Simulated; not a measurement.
## CaSe (001) on Au(100): work function and capacitance

Wanted: Δφ, ε and EOT of CaSe (001) on Au(100).

Program: an electronic-structure code. Level of theory: plane-wave DFT, PBE, built-in PAW, in the first sound run; inputs show where later runs differ. Results are calculated unless marked as measured.

**1. Starting point**

The cell holds 8 atoms: 8 Au. Cell: a = 4.186 Å, b = 4.186 Å, c = 23.996 Å, α = 90.0°, β = 90.0°, γ = 90.0°. Vacuum lies along c.

**2. The bare metal**

The metal alone, strained to the film's lattice, gives the work function from which the change is counted. The dipole correction removes the false field that a one-sided slab makes across the periodic vacuum, so each face gets a flat vacuum level of its own.

input.yaml reads:

```yaml
crystal:
  lattice:
    - [4.18607214, 0.0, 0.0]
    - [0.0, 4.18607214, 0.0]
    - [0.0, 0.0, 23.9956211907]
  atoms:
    - { symbol: Au, position: [0.0, 0.5, 0.3750684314] }
    - { symbol: Au, position: [0.5, 0.0, 0.3750684314] }
    - { symbol: Au, position: [0.0, 0.0, 0.4583561438] }
    - { symbol: Au, position: [0.5, 0.5, 0.4583561438] }
    - { symbol: Au, position: [0.0, 0.5, 0.5416438562] }
    - { symbol: Au, position: [0.5, 0.0, 0.5416438562] }
    - { symbol: Au, position: [0.0, 0.0, 0.6249315686] }
    - { symbol: Au, position: [0.5, 0.5, 0.6249315686] }
kpoints:
  mp_grid: { grid: [8, 8, 1] }
hamiltonian:
  xc: pbe
scf:
  occupations: { method: fermi_dirac, width: 0.1 }
  convergence: { dr2_threshold: 1.0e-09 }
efield:
  axis: 3
  dipole_correction: true
  ramp_position: 0.97
  ramp_width: 0.06
relax:
  f_tol: 0.01
  max_steps: 90
  constraints: [{ sites: [0, 1, 2, 3] }]
output:
  write_potential: true
  write_density: true
  volumetric_format: npy
```

Run with:

```
$ dft run input.yaml --threads 4 --pin off --max-ram 12288MiB --backend cpu --events-out ev --progress --plain --runs-dir out
```

Numbers of over 12 decimals in the logs are rounded to 6 here.

The program printed:

```text
Engine: dft, aarch64-unknown-linux-gnu
Pseudopotentials: kind: paw
Pseudopotential: Au, paw, valence charge 19, recommended cutoff 420 eV (normal), Au.paw
Functional definition: PBE
  parameter kappa = 0.804
  parameter beta = 0.066725
  exchange = pbe_x(kappa = kappa, mu = beta*pi^2/3)
  correlation = pbe_c(beta = beta)
Crystal: 8 atoms, lattice volume = 420.480 Å³
Basis set: ecut = 420 eV, 8129 PW (Γ), exchange–correlation on 60×60×324 points (8 copies of the dense FFT grid, shifted against one another)
Bands: 92, of which v1, the nominal top of the filled ones, is band 76 counted from 1 (75 counted from 0)
Symmetry: 16 space group operations
k-points: 15 of 64
Non-local potential: Au, projectors of the file, l = 0: 3, l = 1: 2, l = 2: 2, l = 3: 1
PAW form: soft (Blöchl's): semilocal exchange-correlation on the pseudo side does not see the compensation charge
PAW one-centre angular grid: Au, 590 points (default); XC on 64 Gauss nodes
Initial density: superposition of atomic densities (neutral atoms: chi_scale 0, normalization atom), corrected by the library's trained network
Initial wavefunctions: pseudopotential atomic-orbital guess
Functional: x = pbe(κ = 0.804, μ = 0.219515), c = pbe(β = 0.066725)
SCF iter   1: F=—  HF=-105192.670693 eV  |F-HF|=—  |Δ(HF+E_count)|=         —  Δρ=2.43e-3  dr2=2.63e-1  ethr=1.77e-3  p=0.000 e·Å  D=2.83e-13 V/Å  ΔV_dip=-0.00 eV  dr2_dipole=5.94e-8  V_vac-E_F(+/−)=4.78/4.78 eV  ⟨swp⟩=7.1  Hψ=5640  notcnv=0  defer=24
efield: sawtooth ramp at fractional position 0.9700 (set: `efield.ramp_position`, or a place that a band, a saddle search or an elastic batch's reference lends), width 0.0600; the density the first Hamiltonian is built on has a dipole p = 0.000 e·Å; the dipole correction subtracts the counter field D = 2.83e-13 V/Å, which shifts the + side's vacuum level by -0.00 eV against the − side's; the planar-averaged density in the ramp window peaks in size at 1.1e-5 e/Å³
preconditioner: auto → LDOS  [metal: Δε(μ)=0.248 eV  Ē_g=8.506 eV  σ=0.100 eV  W_gap=0.45  n_scr=96 (ndim 8)  ℏωp=17.0 eV  f_vac=0.609  D(μ)=2.47/eV (n_scr^D=6)  β→1.0]
SCF iter   2: F=—  HF=-105192.681747 eV  |F-HF|=—  |Δ(HF+E_count)|=   1.11e-2  Δρ=2.13e-3  dr2=9.39e-2  ethr=1.73e-4  p=0.000 e·Å  D=8.74e-5 V/Å  ΔV_dip=-0.00 eV  dr2_dipole=7.57e-7  V_vac-E_F(+/−)=5.08/5.08 eV  ⟨swp⟩=2.2  Hψ=2326  notcnv=0  defer=92
SCF iter   3: F=—  HF=-105192.668300 eV  |F-HF|=—  |Δ(HF+E_count)|=   1.34e-2  Δρ=4.46e-4  dr2=1.27e-3  ethr=6.18e-5  p=-0.000 e·Å  D=-1.23e-5 V/Å  ΔV_dip=0.00 eV  dr2_dipole=4.13e-10  V_vac-E_F(+/−)=5.01/5.01 eV  ⟨swp⟩=2.0  Hψ=1900  notcnv=0  defer=92
SCF iter   4: F=—  HF=-105192.668255 eV  |F-HF|=—  |Δ(HF+E_count)|=   4.51e-5  Δρ=1.73e-4  dr2=1.53e-4  ethr=8.33e-7  p=0.000 e·Å  D=1.57e-5 V/Å  ΔV_dip=-0.00 eV  dr2_dipole=2.00e-8  V_vac-E_F(+/−)=5.01/5.01 eV  ⟨swp⟩=2.9  Hψ=2820  notcnv=0  defer=92
SCF iter   5: F=—  HF=-105192.668248 eV  |F-HF|=—  |Δ(HF+E_count)|=   7.01e-6  Δρ=3.85e-5  dr2=6.68e-6  ethr=1.00e-7  p=-0.000 e·Å  D=-7.37e-6 V/Å  ΔV_dip=0.00 eV  dr2_dipole=2.01e-9  V_vac-E_F(+/−)=5.01/5.01 eV  ⟨swp⟩=2.2  Hψ=2088  notcnv=0  defer=92
SCF iter   6: F=—  HF=-105192.669022 eV  |F-HF|=—  |Δ(HF+E_count)|=   7.74e-4  Δρ=1.29e-5  dr2=6.69e-7  ethr=4.40e-9  p=0.000 e·Å  D=2.12e-6 V/Å  ΔV_dip=-0.00 eV  dr2_dipole=5.26e-10  V_vac-E_F(+/−)=5.01/5.01 eV  ⟨swp⟩=2.8  Hψ=2601  notcnv=0  defer=89
SCF iter   7: F=—  HF=-105192.669023 eV  |F-HF|=—  |Δ(HF+E_count)|=   5.96e-7  Δρ=3.98e-6  dr2=4.62e-8  ethr=4.40e-10  p=-0.000 e·Å  D=-1.14e-6 V/Å  ΔV_dip=0.00 eV  dr2_dipole=6.97e-11  V_vac-E_F(+/−)=5.01/5.01 eV  ⟨swp⟩=2.3  Hψ=2123  notcnv=0  defer=89
SCF iter   8: F=—  HF=-105192.669023 eV  |F-HF|=—  |Δ(HF+E_count)|=   1.43e-7  Δρ=1.18e-6  dr2=5.72e-9  ethr=3.04e-11  p=0.000 e·Å  D=2.36e-7 V/Å  ΔV_dip=-0.00 eV  dr2_dipole=2.17e-11  V_vac-E_F(+/−)=5.01/5.01 eV  ⟨swp⟩=2.4  Hψ=2170  notcnv=0  defer=89
SCF iter   9: F=-105192.669023 eV  HF=-105192.669023 eV  |F-HF|=6.71e-9  |Δ(HF+E_count)|=   1.26e-8  Δρ=3.13e-7  dr2=2.55e-10  ethr=1.00e-12  p=-0.000 e·Å  D=-9.26e-8 V/Å  ΔV_dip=0.00 eV  dr2_dipole=2.61e-14  V_vac-E_F(+/−)=5.01/5.01 eV  ⟨swp⟩=9.1  Hψ=8546  notcnv=0
SCF 1 converged in 9 iterations: F = -105192.669023 eV  dr2 = 2.55e-10
  greatest PAW one-centre occupation: 1.000 electrons in one spin orbital (limit 2), on the Au atom at site 3 (counted from 0), in its partial waves of l = 0
relax step   1: F+E_penalty+E_count = -105192.66902289 eV  Δ(F+E_penalty+E_count) = +0.000e0 eV  max|allowed force component| = 1.544e-1 eV/Å  Δτ_max = 0.0000 Å  (9 SCF iters, accepted)
Initial density: handed on by an earlier stage of this run
Initial wavefunctions: those handed on with the density
iter 1 solved again at ethr=6.31e-5 eV; its pass at ethr=3.10e-3 eV (dr2=9.59e-2 eV) is discarded
SCF iter   1: F=—  HF=-105192.684530 eV  |F-HF|=—  |Δ(HF+E_count)|=         —  Δρ=4.55e-3  dr2=9.32e-2  ethr=6.31e-5  p=0.000 e·Å  D=2.41e-6 V/Å  ΔV_dip=-0.00 eV  dr2_dipole=2.24e-3  V_vac-E_F(+/−)=5.03/5.03 eV  ⟨swp⟩=2.0  Hψ=5590  notcnv=0  defer=85
efield: sawtooth ramp at fractional position 0.9700 (set: `efield.ramp_position`, or a place that a band, a saddle search or an elastic batch's reference lends), width 0.0600; the density the first Hamiltonian is built on has a dipole p = 0.000 e·Å; the dipole correction subtracts the counter field D = 2.41e-6 V/Å, which shifts the + side's vacuum level by -0.00 eV against the − side's; the planar-averaged density in the ramp window peaks in size at 8.2e-6 e/Å³
preconditioner: auto → LDOS  [metal: Δε(μ)=0.245 eV  Ē_g=8.505 eV  σ=0.100 eV  W_gap=0.49  n_scr=96 (ndim 8)  ℏωp=17.0 eV  f_vac=0.604  D(μ)=2.51/eV (n_scr^D=6)  β→1.0]
SCF iter   2: F=—  HF=-105192.687978 eV  |F-HF|=—  |Δ(HF+E_count)|=   3.45e-3  Δρ=3.27e-3  dr2=1.32e-1  ethr=6.13e-5  p=0.011 e·Å  D=4.91e-3 V/Å  ΔV_dip=-0.12 eV  dr2_dipole=1.45e-2  V_vac-E_F(+/−)=4.89/5.00 eV  ⟨swp⟩=2.2  Hψ=2354  notcnv=0  defer=85
SCF iter   3: F=—  HF=-105192.661967 eV  |F-HF|=—  |Δ(HF+E_count)|=   2.60e-2  Δρ=6.09e-4  dr2=2.21e-3  ethr=6.13e-5  p=0.000 e·Å  D=1.81e-4 V/Å  ΔV_dip=-0.00 eV  dr2_dipole=3.09e-4  V_vac-E_F(+/−)=5.02/5.02 eV  ⟨swp⟩=2.0  Hψ=2119  notcnv=0  defer=85
SCF iter   4: F=—  HF=-105192.661779 eV  |F-HF|=—  |Δ(HF+E_count)|=   1.88e-4  Δρ=2.76e-4  dr2=4.92e-4  ethr=1.45e-6  p=0.000 e·Å  D=7.64e-5 V/Å  ΔV_dip=-0.00 eV  dr2_dipole=3.26e-5  V_vac-E_F(+/−)=5.01/5.02 eV  ⟨swp⟩=2.3  Hψ=2230  notcnv=0  defer=85
[...]
SCF iter   8: F=—  HF=-105192.662485 eV  |F-HF|=—  |Δ(HF+E_count)|=   1.17e-7  Δρ=1.44e-6  dr2=9.77e-9  ethr=1.20e-10  p=-0.001 e·Å  D=-4.58e-4 V/Å  ΔV_dip=0.01 eV  dr2_dipole=1.40e-11  V_vac-E_F(+/−)=5.03/5.01 eV  ⟨swp⟩=2.4  Hψ=2405  notcnv=0  defer=92
SCF iter   9: F=-105192.662485 eV  HF=-105192.662485 eV  |F-HF|=4.05e-9  |Δ(HF+E_count)|=   1.12e-8  Δρ=4.77e-7  dr2=8.88e-10  ethr=1.00e-12  p=-0.001 e·Å  D=-4.62e-4 V/Å  ΔV_dip=0.01 eV  dr2_dipole=1.26e-11  V_vac-E_F(+/−)=5.03/5.01 eV  ⟨swp⟩=9.8  Hψ=9159  notcnv=0
SCF 2 converged in 9 iterations: F = -105192.662485 eV  dr2 = 8.88e-10
  greatest PAW one-centre occupation: 1.000 electrons in one spin orbital (limit 2), on the Au atom at site 5 (counted from 0), in its partial waves of l = 0
relax step   2: F+E_penalty+E_count = -105192.66248464 eV  Δ(F+E_penalty+E_count) = +6.538e-3 eV  max|allowed force component| = 1.974e-1 eV/Å  Δτ_max = 0.1504 Å  (9 SCF iters, rejected (line search))
SCF iter   1: F=—  HF=-105192.687476 eV  |F-HF|=—  |Δ(HF+E_count)|=         —  Δρ=2.57e-3  dr2=3.18e-2  ethr=1.97e-4  p=-0.001 e·Å  D=-4.64e-4 V/Å  ΔV_dip=0.01 eV  dr2_dipole=9.99e-6  V_vac-E_F(+/−)=5.01/5.00 eV  ⟨swp⟩=4.5  Hψ=3720  notcnv=0  defer=87
efield: sawtooth ramp at fractional position 0.9700 (set: `efield.ramp_position`, or a place that a band, a saddle search or an elastic batch's reference lends), width 0.0600; the density the first Hamiltonian is built on has a dipole p = -0.001 e·Å; the dipole correction subtracts the counter field D = -4.64e-4 V/Å, which shifts the + side's vacuum level by +0.01 eV against the − side's; the planar-averaged density in the ramp window peaks in size at 3.7e-6 e/Å³
preconditioner: auto → LDOS  [metal: Δε(μ)=0.238 eV  Ē_g=8.545 eV  σ=0.100 eV  W_gap=0.46  n_scr=96 (ndim 8)  ℏωp=17.0 eV  f_vac=0.607  D(μ)=2.45/eV (n_scr^D=6)  β→1.0]
SCF iter   2: F=—  HF=-105192.691022 eV  |F-HF|=—  |Δ(HF+E_count)|=   3.55e-3  Δρ=2.08e-3  dr2=4.74e-2  ethr=2.09e-5  p=-0.007 e·Å  D=-2.87e-3 V/Å  ΔV_dip=0.07 eV  dr2_dipole=1.62e-3  V_vac-E_F(+/−)=5.10/5.03 eV  ⟨swp⟩=2.2  Hψ=2685  notcnv=0  defer=93
SCF iter   3: F=—  HF=-105192.681124 eV  |F-HF|=—  |Δ(HF+E_count)|=   9.90e-3  Δρ=4.15e-4  dr2=6.53e-4  ethr=2.09e-5  p=0.000 e·Å  D=2.06e-5 V/Å  ΔV_dip=-0.00 eV  dr2_dipole=1.43e-5  V_vac-E_F(+/−)=5.01/5.01 eV  ⟨swp⟩=2.0  Hψ=2088  notcnv=0  defer=93
SCF iter   4: F=—  HF=-105192.680972 eV  |F-HF|=—  |Δ(HF+E_count)|=   1.52e-4  Δρ=1.37e-4  dr2=9.97e-5  ethr=4.29e-7  p=-0.001 e·Å  D=-3.37e-4 V/Å  ΔV_dip=0.01 eV  dr2_dipole=2.24e-7  V_vac-E_F(+/−)=5.02/5.01 eV  ⟨swp⟩=3.0  Hψ=2596  notcnv=0  defer=93
SCF iter   5: F=—  HF=-105192.680923 eV  |F-HF|=—  |Δ(HF+E_count)|=   4.87e-5  Δρ=2.99e-5  dr2=4.03e-6  ethr=6.56e-8  p=-0.001 e·Å  D=-2.58e-4 V/Å  ΔV_dip=0.01 eV  dr2_dipole=5.29e-8  V_vac-E_F(+/−)=5.02/5.01 eV  ⟨swp⟩=2.0  Hψ=1848  notcnv=0  defer=93
SCF iter   6: F=—  HF=-105192.681695 eV  |F-HF|=—  |Δ(HF+E_count)|=   7.71e-4  Δρ=9.24e-6  dr2=5.53e-7  ethr=2.65e-9  p=-0.001 e·Å  D=-2.55e-4 V/Å  ΔV_dip=0.01 eV  dr2_dipole=8.52e-8  V_vac-E_F(+/−)=5.02/5.01 eV  ⟨swp⟩=2.3  Hψ=2477  notcnv=0  defer=91
SCF iter   7: F=—  HF=-105192.681695 eV  |F-HF|=—  |Δ(HF+E_count)|=   1.74e-8  Δρ=3.15e-6  dr2=6.13e-8  ethr=3.64e-10  p=-0.001 e·Å  D=-2.46e-4 V/Å  ΔV_dip=0.01 eV  dr2_dipole=8.66e-9  V_vac-E_F(+/−)=5.02/5.01 eV  ⟨swp⟩=2.5  Hψ=2365  notcnv=0  defer=91
SCF iter   8: F=—  HF=-105192.681695 eV  |F-HF|=—  |Δ(HF+E_count)|=   5.81e-8  Δρ=1.19e-6  dr2=1.11e-8  ethr=4.03e-11  p=-0.001 e·Å  D=-2.48e-4 V/Å  ΔV_dip=0.01 eV  dr2_dipole=6.75e-11  V_vac-E_F(+/−)=5.02/5.01 eV  ⟨swp⟩=2.2  Hψ=1986  notcnv=0  defer=91
SCF iter   9: F=-105192.681695 eV  HF=-105192.681695 eV  |F-HF|=2.33e-9  |Δ(HF+E_count)|=   1.70e-9  Δρ=3.35e-7  dr2=4.11e-10  ethr=1.00e-12  p=-0.001 e·Å  D=-2.47e-4 V/Å  ΔV_dip=0.01 eV  dr2_dipole=3.04e-11  V_vac-E_F(+/−)=5.02/5.01 eV  ⟨swp⟩=7.7  Hψ=8996  notcnv=0
SCF 3 converged in 9 iterations: F = -105192.681695 eV  dr2 = 4.11e-10
relax step   3: F+E_penalty+E_count = -105192.68169480 eV  Δ(F+E_penalty+E_count) = -1.267e-2 eV  max|allowed force component| = 4.796e-3 eV/Å  Δτ_max = 0.0665 Å  (9 SCF iters, accepted)
NSCF: frozen V_eff on 15 k-points
the band table was solved once a step of the walk had ended and its energy, with any forces and stress, was formed, with the checks that follow a solve (7538 applications of the Hamiltonian). They found nothing against the state; the energy, forces and stress were not computed again (output.eigenvalues in the input reference)
WARN: The output density's exchange-correlation potential varies sharply where the density is thin. Do not read a vacuum level from v_tot or v_xc, or from such a field of the output density. On a cell that repeats whose density bears no net charge and no dipole along the vacuum's axis use v_es (v_loc + v_h of the components); under efield.dipole_correction with no amplitude use v_es + v_field, which holds any externa [...]
SCF converged after 9 iterations
Free energy (F): -105192.681695 eV
Harris-Foulkes:  -105192.681695 eV  (|F-HF|=2.33e-9)
Internal energy: -105192.601698 eV  (E = F + TS)
E sigma→0 (E₀):  -105192.641696 eV
Entropy (-TS):   -0.079997 eV (-10.000 meV/atom)
Fermi energy:    3.232003 eV
Dipole field:    D = -0.000252 V/Å  (p = -0.000585 e·Å, saw-weighted, corrected)
Work function:   Φ+ = 5.0179 eV   Φ− = 5.0119 eV
Levels:          The Fermi level and band energies are counted from a zero that moves with the ramp; work functions are not
--- Per-component energies (eV) ---
  E_band       = -4221.766630
  E_kinetic    = 4832.403353
  E_local      = -228138.610151  (includes V_loc(G=0)·N_el)
  E_nonlocal   = 596.747487
  E_hartree    = 111788.303266
  E_xc         = -1817.282005
  E_vxc        = -2192.163044  (∫ρ·V_xc dr)
  E_paw        = -77656.033530  (= ΣΔE_a)
  E_vpaw       = -2896.761069  (= ΣTr[D̂ρ^β])
  E_aug_tail   = 0.011376  (compensation charges beyond the density's cutoff)
  E_efield     = 0.000000  (sawtooth field / dipole correction)
  E_vefield    = 0.001144  (∫n·V_field dr)
  E_ewald      = 85201.858505
  E_smearing   = -0.079997  (= −TS)
  E_closure    = -0.000000  (closes the sum)
  Σ components = -105192.681695   (vs F -105192.681695, Δ=0.00e0)
--- Forces (eV/Å), atoms counted from 1 ---
  atom   1  Au    -0.00000000    -0.00000000    -0.05704570
  atom   2  Au    -0.00000000    -0.00000000    -0.05704570
  atom   3  Au    -0.00000000    -0.00000000     0.05506356
  atom   4  Au    -0.00000000     0.00000000     0.05506356
  atom   5  Au     0.00000000    -0.00000000    -0.00281693
  atom   6  Au     0.00000000     0.00000000    -0.00281693
  atom   7  Au     0.00000000     0.00000000     0.00479607
  atom   8  Au     0.00000000     0.00000000     0.00479607
  max |Σ_I F_I| component: 6.02e-6 eV/Å
--- Band table (eV; the first three rows and the last of 15) ---
  k-point 0: bands = [... 72 lower, 1.5574, 1.9698, 1.9825, 3.0398, 4.9191, 5.3974, 5.3974, 7.7413, ... 12 higher]
  k-point 1: bands = [... 72 lower, 1.5300, 1.7384, 1.8276, 3.3406, 4.1782, 5.3197, 5.9100, 5.9559, ... 12 higher]
  k-point 2: bands = [... 72 lower, 1.5203, 1.6036, 1.8609, 2.4759, 4.0399, 4.1855, 5.8916, 6.2519, ... 12 higher]
  k-point 14: bands = [... 72 lower, 2.9665, 2.9665, 2.9705, 2.9705, 3.3800, 3.3800, 3.3905, 3.3905, ... 12 higher]
--- Relaxed structure (3 steps of the walk, 2 accepted, 0 SCFs on fresh bases) ---
  F+E_penalty+E_count = -105192.68169480 eV   max|allowed force component| = 4.796e-3 eV/Å
  atoms:
    - { symbol: Au, position: [0.0, 0.5, 0.3750684314] }
    - { symbol: Au, position: [0.5, 0.0, 0.3750684314] }
    - { symbol: Au, position: [0.0, 0.0, 0.458356] }
    - { symbol: Au, position: [0.5, 0.5, 0.458356] }
    - { symbol: Au, position: [0, 0.5, 0.543852] }
    - { symbol: Au, position: [0.5, 0, 0.543852] }
    - { symbol: Au, position: [0, 0, 0.627703] }
    - { symbol: Au, position: [0.5, 0.5, 0.627703] }
```

Elapsed: 49 s, on 4 threads of Arm Neoverse V1, shared host; peak memory 1.2 GiB.

Step by step:

```
step  energy less that of the first step (eV)  largest force component (eV/Å)
   1                                   0.0000                          0.1544
   2                                   0.0065                          0.1974
   3                                  -0.0127                          0.0048
```

Relaxation step 2 was tried and not accepted.

The run keeps the 16 symmetry operations that it works with, so distortions that break them were not tested.

The atoms that moved most (Å):

```
atom     dx     dy     dz  length
 Au7  0.000  0.000  0.066   0.066
 Au8  0.000  0.000  0.066   0.066
 Au5  0.000  0.000  0.053   0.053
 Au6  0.000  0.000  0.053   0.053
```

Numbers from this step:

| Property | Result |
| --- | --- |
| energy at zero smearing | -105192.6417 eV |
| work function, upper face | 5.018 eV |
| dipole along the normal | -5.85e-4 e·Å |

Running mean over 1.999 and then 2.96 Å of the planar mean; the ramp of the sawtooth is left out. The electron's electrostatic potential energy less the Fermi level by z:

```
z (Å)  electron's electrostatic potential energy less the Fermi level (eV)
  3.0                                                                 5.01
  3.5                                                                 5.01
  4.0                                                                 5.01
  4.5                                                                 5.01
  5.0                                                                 5.00
  5.5                                                                 4.95
  6.0                                                                 4.73
  6.5                                                                 4.00
  7.0                                                                 2.56
  7.5                                                                0.591
  8.0                                                                -1.54
  8.5                                                                -3.68
  9.0                                                                -5.64
  9.5                                                                -7.08
 10.0                                                                -7.78
 10.5                                                                -7.94
 11.0                                                                -7.94
 11.5                                                                -7.94
 12.0                                                                -7.94
 12.5                                                                -7.92
 13.0                                                                -7.90
 13.5                                                                -7.89
 14.0                                                                -7.75
 14.5                                                                -7.14
 15.0                                                                -5.80
 15.5                                                                -3.90
 16.0                                                                -1.79
 16.5                                                                0.339
 17.0                                                                 2.34
 17.5                                                                 3.87
 18.0                                                                 4.68
 18.5                                                                 4.94
 19.0                                                                 5.00
 19.5                                                                 5.01
 20.0                                                                 5.02
 20.5                                                                 5.02
 21.0                                                                 5.02
```

The relaxation took 3 steps and lowered the energy by 0.013 eV; the largest force on the free atoms ends at 0.0048 eV/Å.

The work function of the upper face is 5.02 eV.

[end of part 1 of 6]

[Logs are printed without paths, hosts, clocks, repeated set-up lines and the standing remarks that a program may print on its own settings, such as how far it seeks lower states.]

[Hosts, paths, dates, database ids (printed as entryN), source tags and the programs' standing remarks are cut or masked in the printed files.]

[Maps of the electrostatic potential energy from the program leave out the sawtooth potential of an applied field or a dipole correction, so their vacuum need not be flat; planar profiles and work functions include it.]
